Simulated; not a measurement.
# Simulated STM of Rh(100)-(3x1)-Ge surface alloy

Wanted: filled- and empty-state images of Rh(100)-(3x1)-Ge surface alloy.

Method: plane-wave DFT, PBE-D3(BJ), built-in PAW, in the first sound run; inputs show where later runs differ.

### Step 1. Starting point

The cell holds 12 atoms: 11 Rh and 1 Ge. Cell: a = 8.061 Å, b = 2.687 Å, c = 23.000 Å, α = 90.0°, β = 90.0°, γ = 90.0°. Vacuum lies along c.

### Step 2. Relaxation

The structure is relaxed first, because levels and dipoles at a surface follow the positions of the outer atoms.

File input.yaml:

```yaml
crystal:
  lattice:
    - [8.0610173055, 0.0, 0.0]
    - [0.0, 2.6870057685, 0.0]
    - [0.0, 0.0, 23.0]
  atoms:
    - { symbol: Rh, position: [0.16666667, 0.5, 0.3695652174] }
    - { symbol: Rh, position: [0.5, 0.5, 0.3695652174] }
    - { symbol: Rh, position: [0.83333333, 0.5, 0.3695652174] }
    - { symbol: Rh, position: [0.0, 0.0, 0.452173913] }
    - { symbol: Rh, position: [0.33333333, 0.0, 0.452173913] }
    - { symbol: Rh, position: [0.66666667, 0.0, 0.452173913] }
    - { symbol: Rh, position: [0.16666667, 0.5, 0.5347826087] }
    - { symbol: Rh, position: [0.5, 0.5, 0.5347826087] }
    - { symbol: Rh, position: [0.83333333, 0.5, 0.5347826087] }
    - { symbol: Rh, position: [0.0, 0.0, 0.6173913043] }
    - { symbol: Rh, position: [0.33333333, 0.0, 0.6173913043] }
    - { symbol: Ge, position: [0.66666667, 0.0, 0.6304347826] }
kpoints:
  mp_grid: { grid: [4, 10, 1] }
hamiltonian:
  xc: pbe
  dispersion: d3bj
scf:
  occupations: { method: fermi_dirac, width: 0.1 }
  convergence: { dr2_threshold: 1.0e-08 }
efield:
  axis: 3
  dipole_correction: true
  ramp_position: 0.97
  ramp_width: 0.06
relax:
  f_tol: 0.015
  max_steps: 90
  constraints: [{ sites: [0, 1, 2, 3, 4, 5] }]
output:
  write_potential: true
  write_density: true
  volumetric_format: npy
```

Started as:

```
$ dft run input.yaml --threads 4 --pin off --max-ram 6144MiB --backend cpu --events-out ev --progress --plain --runs-dir out
```

Planned after this: images and spectra; A changed input; varying the input: efield.amplitude = -0.3 and efield.ramp_width = 0.15. Settings of the main run: cutoff 420 eV, 8×22×1 k-mesh, Fermi-Dirac occupations, smearing width 0.05 eV, surface Rh(100)-(3x1)-Ge surface alloy, biases (-0.1, -0.5, -1, 0.1, 0.5, 1) V, heights (3.5) Å.

Q: Predict the filled states, sample bias -0.1 V, setpoint the mean density at 3.5 Å; filled states, sample bias -1 V, setpoint the mean density at 3.5 Å; and empty states, sample bias +0.1 V, setpoint the mean density at 3.5 Å.

An odd count of 201 valence electrons without spin polarisation leaves states at the Fermi level. The bright spots lie over Rh in the filled states and over Rh or, by bias and height, over a point to the side of Rh in the empty states, with corrugations from 0.29 to 0.52 Å. Between 3 and 5 Å the density falls as exp(−2κz) with κ from 1.13 to 1.23 Å⁻¹, so the current drops by a factor of 9.6 to 12 per ångström.

- work function: 4.90 eV
- filled states, sample bias -0.1 V, setpoint the mean density at 3.5 Å: corrugation 0.29 Å, highest over Rh
- filled states, sample bias -0.5 V, setpoint the mean density at 3.5 Å: corrugation 0.47 Å, highest over Rh
- filled states, sample bias -1 V, setpoint the mean density at 3.5 Å: corrugation 0.52 Å, highest over Rh
- empty states, sample bias +0.1 V, setpoint the mean density at 3.5 Å: corrugation 0.29 Å, highest over Rh
- empty states, sample bias +0.5 V, setpoint the mean density at 3.5 Å: corrugation 0.39 Å, highest over Rh
- empty states, sample bias +1 V, setpoint the mean density at 3.5 Å: corrugation 0.43 Å, highest 0.8 Å off the nearest upper atom (Rh)

Windows of 0.1 eV or less hold few states of the mesh, so their images are sensitive to sampling. The Tersoff-Hamann model takes an s-wave tip and leaves out forces between tip and sample. The in-plane cell was held at the value typed in, not relaxed. Spin-orbit coupling is left out, which matters for the bands of elements this heavy.

Measured cost of this study's runs, whether or not they are used above (PBE-D3(BJ), GeRh11, 12 atoms, cutoff 420 eV), all on 4 threads of Arm Neoverse V2, shared host:

| run | k-mesh | wall time |
| --- | --- | --- |
| relaxation of atoms | 4×10×1 | 1.7 min |
| SCF and DOS | 8×22×1 | 2.8 min |
| SCF (altered settings) | 2×6×1 | 16 s |
| SCF (altered settings) | 8×22×1 | 2.7 min |

[Logs are printed without paths, hosts, clocks, repeated set-up lines and the standing remarks that a program may print on its own settings, such as how far it seeks lower states.]

[Hosts, paths, dates, database ids (printed as entryN), source tags and the programs' standing remarks are cut or masked in the printed files.]
